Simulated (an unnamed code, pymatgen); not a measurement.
**Ga3B: diffraction from a script**

Aim: the powder lines of Ga3B, from the structure by a short script. A made-up structure: cell and coordinates come from a PBE relaxation of a made-up starting structure.

Library: pymatgen 2026.9.24; kinematic powder X-ray diffraction, neutral independent atoms without anomalous dispersion, Lorentz-polarisation factor of an unpolarised beam without monochromator. For the neutron runs: kinematic powder neutron diffraction, constant wavelength, bound coherent scattering lengths of natural elements, Lorentz factor 1/(sin² θ cos θ), nuclear scattering alone.

## Run 1: Cu Kα (mean) X-rays, λ = 1.54184 Å

sample.cif:

```cif
data_sample
_cell_length_a 5.03636
_cell_length_b 5.03636
_cell_length_c 5.03636
_cell_angle_alpha 90.0000
_cell_angle_beta 90.0000
_cell_angle_gamma 90.0000
_space_group_name_H-M_alt 'Pm-3n'
_space_group_IT_number 223
loop_
_space_group_symop_operation_xyz
  'x,y,z'
  '-x,-y,-z'
  '-y+1/2,x+1/2,z+1/2'
  'y+1/2,-x+1/2,-z+1/2'
  '-x,-y,z'
  'x,y,-z'
  'y+1/2,-x+1/2,z+1/2'
  '-y+1/2,x+1/2,-z+1/2'
  'x,-y,-z'
  '-x,y,z'
  '-y+1/2,-x+1/2,-z+1/2'
  'y+1/2,x+1/2,z+1/2'
  '-x,y,-z'
  'x,-y,z'
  'y+1/2,x+1/2,-z+1/2'
  '-y+1/2,-x+1/2,z+1/2'
  'z,x,y'
  '-z,-x,-y'
  'z+1/2,-y+1/2,x+1/2'
  '-z+1/2,y+1/2,-x+1/2'
  'z,-x,-y'
  '-z,x,y'
  'z+1/2,y+1/2,-x+1/2'
  '-z+1/2,-y+1/2,x+1/2'
  '-z,x,-y'
  'z,-x,y'
  '-z+1/2,-y+1/2,-x+1/2'
  'z+1/2,y+1/2,x+1/2'
  '-z,-x,y'
  'z,x,-y'
  '-z+1/2,y+1/2,x+1/2'
  'z+1/2,-y+1/2,-x+1/2'
  'y,z,x'
  '-y,-z,-x'
  'x+1/2,z+1/2,-y+1/2'
  '-x+1/2,-z+1/2,y+1/2'
  '-y,z,-x'
  'y,-z,x'
  '-x+1/2,z+1/2,y+1/2'
  'x+1/2,-z+1/2,-y+1/2'
  '-y,-z,x'
  'y,z,-x'
  '-x+1/2,-z+1/2,-y+1/2'
  'x+1/2,z+1/2,y+1/2'
  'y,-z,-x'
  '-y,z,x'
  'x+1/2,-z+1/2,y+1/2'
  '-x+1/2,z+1/2,-y+1/2'
loop_
_atom_site_label
_atom_site_type_symbol
_atom_site_fract_x
_atom_site_fract_y
_atom_site_fract_z
_atom_site_occupancy
  Ga1 Ga 0.500000 0.250000 0.000000 1
  B1 B 0.500000 0.500000 0.500000 1
```

run.py:

```python
from pymatgen.analysis.diffraction.xrd import XRDCalculator
from pymatgen.io.cif import CifParser

s = CifParser("sample.cif", occupancy_tolerance=1.01).parse_structures(primitive=False)[0]
print(s.composition.formula, "|", len(s), "sites | density %.3f g/cm^3" % s.density)
calc = XRDCalculator(wavelength="CuKa", debye_waller_factors={"Ga": 1.44, "B": 2.04})
pat = calc.get_pattern(s, two_theta_range=(10, 125))
rows = sorted(zip(pat.y, pat.x, pat.d_hkls, pat.hkls), key=lambda r: -r[0])[:25]
print("the strongest lines\n     I   2theta       d  hkl")
for i, tt, d, hkls in rows:
    print("%6.1f %8.3f %7.4f  " % (i, tt, d) + " ".join("(" + " ".join(map(str, h["hkl"])) + ")x%d" % h["multiplicity"] for h in hkls))
```

```console
$ python run.py
```

```text
Ga6 B2 | 8 sites | density 5.719 g/cm^3
the strongest lines
     I   2theta       d  hkl
 100.0   40.031  2.2523  (2 1 0)x24
  36.3   25.004  3.5612  (1 1 0)x12
  22.1   44.042  2.0561  (2 1 1)x24
  16.5   66.996  1.3968  (3 2 0)x24
  13.9   64.045  1.4539  (2 2 2)x8
  12.1   89.088  1.0990  (4 2 1)x48
  11.2  111.038  0.9352  (5 2 0)x24 (4 3 2)x48
  10.9   35.654  2.5182  (2 0 0)x6
   8.3   69.883  1.3460  (3 2 1)x48
   6.3   75.510  1.2591  (4 0 0)x6
   5.9   57.901  1.5926  (3 1 0)x24
   4.5   51.310  1.7806  (2 2 0)x12
   4.2  119.971  0.8903  (4 4 0)x12
   2.6  102.615  0.9877  (5 1 0)x24 (4 3 1)x48
   2.6   80.996  1.1871  (4 1 1)x24 (3 3 0)x12
   2.1  113.944  0.9195  (5 2 1)x48
   2.0   86.401  1.1262  (4 2 0)x24
   1.6   91.774  1.0738  (3 3 2)x24
   1.0   97.162  1.0280  (4 2 2)x24
```

Run time: 1.6 s on 4 threads of Arm Neoverse V1 (shared host), peak memory 0.16 GiB.

19 lines are printed; the strongest is 210 at 40.03° (d = 2.252 Å).

## Run 2: neutrons of λ = 1.594 Å (absorption by B left out)

File run.py:

```python
from pymatgen.analysis.diffraction.neutron import NDCalculator
from pymatgen.core import Structure

s = Structure.from_file("sample.cif")
print(s.composition.formula, "|", len(s), "sites | density %.3f g/cm^3" % s.density)
calc = NDCalculator(wavelength=1.594)
pat = calc.get_pattern(s, two_theta_range=(5, 105))
from math import pi
print("  2theta        Q        d        I  hkl")
for tt, d, i, hkls in zip(pat.x, pat.d_hkls, pat.y, pat.hkls):
    if i >= 0.1:
        print(f"{tt:8.3f} {2 * pi / d:8.4f} {d:8.4f} {i:8.2f}  " + " ".join("(" + " ".join(map(str, h["hkl"])) + ")x%d" % h["multiplicity"] for h in hkls))
```

```console
$ python run.py
```

```text
Ga6 B2 | 8 sites | density 5.719 g/cm^3
  2theta        Q        d        I  hkl
  25.864   1.7643   3.5612     2.23  (1 1 0)x12
  36.903   2.4951   2.5182    22.98  (2 0 0)x6
  41.447   2.7896   2.2523   100.00  (2 1 0)x24
  45.614   3.0559   2.0561    63.06  (2 1 1)x24
  53.179   3.5286   1.7806     0.61  (2 2 0)x12
  60.057   3.9451   1.5926     1.00  (3 1 0)x24
  66.486   4.3217   1.4539    20.06  (2 2 2)x8
  69.581   4.4982   1.3968    43.80  (3 2 0)x24
  72.614   4.6680   1.3460    61.83  (3 2 1)x48
  78.543   4.9903   1.2591    32.78  (4 0 0)x6
  84.350   5.2930   1.1871     0.98  (4 1 1)x24 (3 3 0)x12
  90.098   5.5793   1.1262    24.68  (4 2 0)x24
  92.969   5.7171   1.0990    64.68  (4 2 1)x48
  95.848   5.8516   1.0738    23.66  (3 3 2)x24
 101.657   6.1118   1.0280     0.57  (4 2 2)x24
```

Time and hardware: 1.6 s on 4 threads of Arm Neoverse V1 (shared host), peak memory 0.16 GiB.

15 lines are printed; the strongest is 210 at 41.45° (d = 2.252 Å).

## Run 3

Contents of run.py:

```python
from pymatgen.analysis.diffraction.xrd import XRDCalculator
from pymatgen.core import Lattice, Structure

s = Structure.from_spacegroup(
    "Pm-3n", Lattice.cubic(5.03636),
    ["Ga", "B"],
    [[0.5, 0.25, 0],
     [0.5, 0.5, 0.5]], tol=1e-3)
print(s.composition.formula, "|", len(s), "sites | density %.3f g/cm^3" % s.density)
calc = XRDCalculator(wavelength=8.048, debye_waller_factors={"Ga": 0.95, "B": 1.64})
pat = calc.get_pattern(s, two_theta_range=(5, 90))
rows = sorted(zip(pat.y, pat.x, pat.d_hkls, pat.hkls), key=lambda r: -r[0])[:25]
print("the strongest lines\n     I   2theta       d  hkl")
for i, tt, d, hkls in rows:
    print("%6.1f %8.3f %7.4f  " % (i, tt, d) + " ".join("(" + " ".join(map(str, h["hkl"])) + ")x%d" % h["multiplicity"] for h in hkls))
```

```console
$ python run.py
```

```text
Ga6 B2 | 8 sites | density 5.719 g/cm^3
ValueError: not enough values to unpack (expected 3, got 0)
```

It took 1.6 s on 4 threads of Arm Neoverse V1, on a shared host, peak memory 0.16 GiB.

What went wrong?

The fault: photon energy in keV typed as the wavelength. 8.048 keV is λ = 12.398/8.048 = 1.5406 Å. At λ = 8.048 Å only planes with d > λ/2 = 4.02 Å can diffract. This output isn't the pattern of the compound under the conditions meant.

**Reading.** The cell of run 1 is cubic, Pm-3n. In the true structure no condition holds for general hkl: the lattice is primitive. Further conditions: hhl: l=2n (conditions on zones mark glide planes, those on rows screw axes). Absences alone leave P-43n and Pm-3n; intensities must choose among them.

[Logs are printed without paths, hosts, clocks, repeated set-up lines and the standing remarks that a program may print on its own settings, such as how far it seeks lower states.]

[A formula made up here can match a known compound.]
